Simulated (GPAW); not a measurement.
Computed results, one entry a study.

## Ballistic transport through a Cr chain with a Pd atom bridging one bond, cheap and dear

The cell holds 11 atoms: 10 Cr and 1 Pd. Its edges and angles: a = 9.000 Å, b = 9.000 Å, c = 24.200 Å, α = 90.0°, β = 90.0°, γ = 90.0°. Regions: left lead, 5 atoms (5 Cr); channel, 1 atom (1 Pd); right lead, 5 atoms (5 Cr). Vacuum lies along a and b. The structure is stacked along c, and the current runs across the ab planes.

```xyz
11
Lattice="9.0000 0.0000 0.0000 0.0000 9.0000 0.0000 0.0000 0.0000 24.2000" Properties=species:S:1:pos:R:3
Cr    4.5000    4.5000    1.2000
Cr    4.5000    4.5000    3.6000
Cr    4.5000    4.5000    6.0000
Cr    4.5000    4.5000    8.4000
Cr    4.5000    4.5000   10.8000
Pd    6.5191    4.5000   12.1000
Cr    4.5000    4.5000   13.4000
Cr    4.5000    4.5000   15.8000
Cr    4.5000    4.5000   18.2000
Cr    4.5000    4.5000   20.6000
Cr    4.5000    4.5000   23.0000
```

- method: GPAW LCAO, PAW setups; Landauer transmission from Green's functions with principal layers (ASE), zero bias (and 1 further level or step)
- program: GPAW 26.7.0
- settings of one run: DZP basis, PBE, grid spacing 0.18 Å, smearing width 0.1 eV, energies (-3, 3, 0.075) eV, broadening 0.0001 eV, 1×1×3 SCF mesh, 16 k-points along the leads, period 7.2 Å, temperature 77 K, bias (0.1, 0.2, 0.5, 1, 1.5, 2) V, collinear spin, starting moments 4 4 4 4 4 0 4 4 4 4 4 μB
- cost: 6 runs, 7.2 min in all on 1 thread of Arm Neoverse V2, shared host (the runs of this entry)
- notes: The geometry was built from estimated bond lengths and not relaxed, so the numbers describe this model structure. The currents use the zero-bias T(E) throughout, which holds only while the bias is small against the distance to the nearest feature. One magnetic start was tried; another order may lie lower.
- conductance: 0.987 G₀
- transmission at the Fermi level, mean of the spins: 0.984
- thermopower: about 0 (under 1.5 μV/K)

In the dzp basis the junction conducts 0.987 G₀ at 77 K, with T = 0.984 as the mean of the two spins at the Fermi level; the sz basis reaches that conductance within 10 %. The current is spin polarised: 100 % at the Fermi level, counted as (up - down)/(up + down).

## A Ge chain with a Pt atom on top of one atom: transmission at several levels

The cell holds 12 atoms: 11 Ge and 1 Pt. Its edges and angles: a = 9.000 Å, b = 9.000 Å, c = 25.850 Å, α = 90.0°, β = 90.0°, γ = 90.0°. Regions: left lead, 5 atoms (5 Ge); channel, 2 atoms (1 Ge and 1 Pt); right lead, 5 atoms (5 Ge). Vacuum lies along a and b. The structure is stacked along c, and the current runs across the ab planes.

```xyz
12
Lattice="9.0000 0.0000 0.0000 0.0000 9.0000 0.0000 0.0000 0.0000 25.8500" Properties=species:S:1:pos:R:3
Ge    4.5000    4.5000    1.1750
Ge    4.5000    4.5000    3.5250
Ge    4.5000    4.5000    5.8750
Ge    4.5000    4.5000    8.2250
Ge    4.5000    4.5000   10.5750
Ge    4.5000    4.5000   12.9250
Pt    6.7507    4.5000   12.9250
Ge    4.5000    4.5000   15.2750
Ge    4.5000    4.5000   17.6250
Ge    4.5000    4.5000   19.9750
Ge    4.5000    4.5000   22.3250
Ge    4.5000    4.5000   24.6750
```

- method: GPAW LCAO, PAW setups; Landauer transmission from Green's functions with principal layers (ASE), zero bias (and 1 further level or step)
- program: GPAW 26.7.0
- settings of one run: DZP basis, PBE, grid spacing 0.2 Å, smearing width 0.1 eV, energies (-2, 2, 0.05) eV, broadening 0.0001 eV, 1×1×3 SCF mesh, 16 k-points along the leads, period 7.05 Å, temperature 77 K, bias (0.1, 0.2, 0.5, 1, 1.5, 2) V
- cost: 6 runs, 2.8 min in all on 1 thread of Arm Neoverse V2, shared host (the runs of this entry)
- notes: The geometry was built from estimated bond lengths and not relaxed, so the numbers describe this model structure. The run had no spin polarisation, so a magnetic state, which chains and small molecules with open shells often have, wasn’t tested. Spin-orbit coupling is left out, which matters for the heavy atoms here. The currents use the zero-bias T(E) throughout, which holds only while the bias is small against the distance to the nearest feature.
- conductance: 2.50 G₀
- transmission at the Fermi level, mean of the spins: 2.50
- thermopower: about 0 (under 1.5 μV/K)

In the dzp basis the junction conducts 2.50 G₀ at 77 K, with T = 2.50 a spin at the Fermi level; the sz basis reaches that conductance within 10 %. At the Fermi level the three most open eigenchannels pass 1.00, 0.82 and 0.68.

**Ballistic transport through a Na chain with one Ti atom in line, cheap and dear**

The cell holds 13 atoms: 12 Na and 1 Ti. Its edges and angles: a = 9.000 Å, b = 9.000 Å, c = 41.790 Å, α = 90.0°, β = 90.0°, γ = 90.0°. Regions: left lead, 6 atoms (6 Na); channel, 1 atom (1 Ti); right lead, 6 atoms (6 Na). Vacuum lies along a and b. The structure is stacked along c, and the current runs across the ab planes.

- method: GPAW LCAO, PAW setups; Landauer transmission from Green's functions with principal layers (ASE), zero bias (and 1 further level or step)
- program: GPAW 26.7.0
- settings of one run: DZP basis, PBE, grid spacing 0.2 Å, smearing width 0.1 eV, energies (-3, 3, 0.075) eV, broadening 0.0001 eV, 1×1×2 SCF mesh, 9 k-points along the leads, period 13.2 Å, temperature 200 K, bias (0.1, 0.2, 0.5, 1, 1.5, 2) V
- cost: 6 runs, 8.5 min in all on 1 thread of Arm Neoverse V2, shared host (the runs of this entry)
- notes: The geometry was built from estimated bond lengths and not relaxed, so the numbers describe this model structure. The run had no spin polarisation, so a magnetic state, which chains and small molecules with open shells often have, wasn’t tested. The currents use the zero-bias T(E) throughout, which holds only while the bias is small against the distance to the nearest feature.
- conductance: 0.925 G₀
- transmission at the Fermi level, mean of the spins: 0.933
- thermopower: 2.72 μV/K

In the dzp basis the junction conducts 0.925 G₀ at 200 K, with T = 0.933 a spin at the Fermi level; the sz basis reaches that conductance within 10 %. At the Fermi level one eigenchannel carries the current (0.93).

[Logs are printed without paths, hosts, clocks, repeated set-up lines and the standing remarks that a program may print on its own settings, such as how far it seeks lower states.]

[Hosts, paths, dates, database ids (printed as entryN), source tags and the programs' standing remarks are cut or masked in the printed files.]
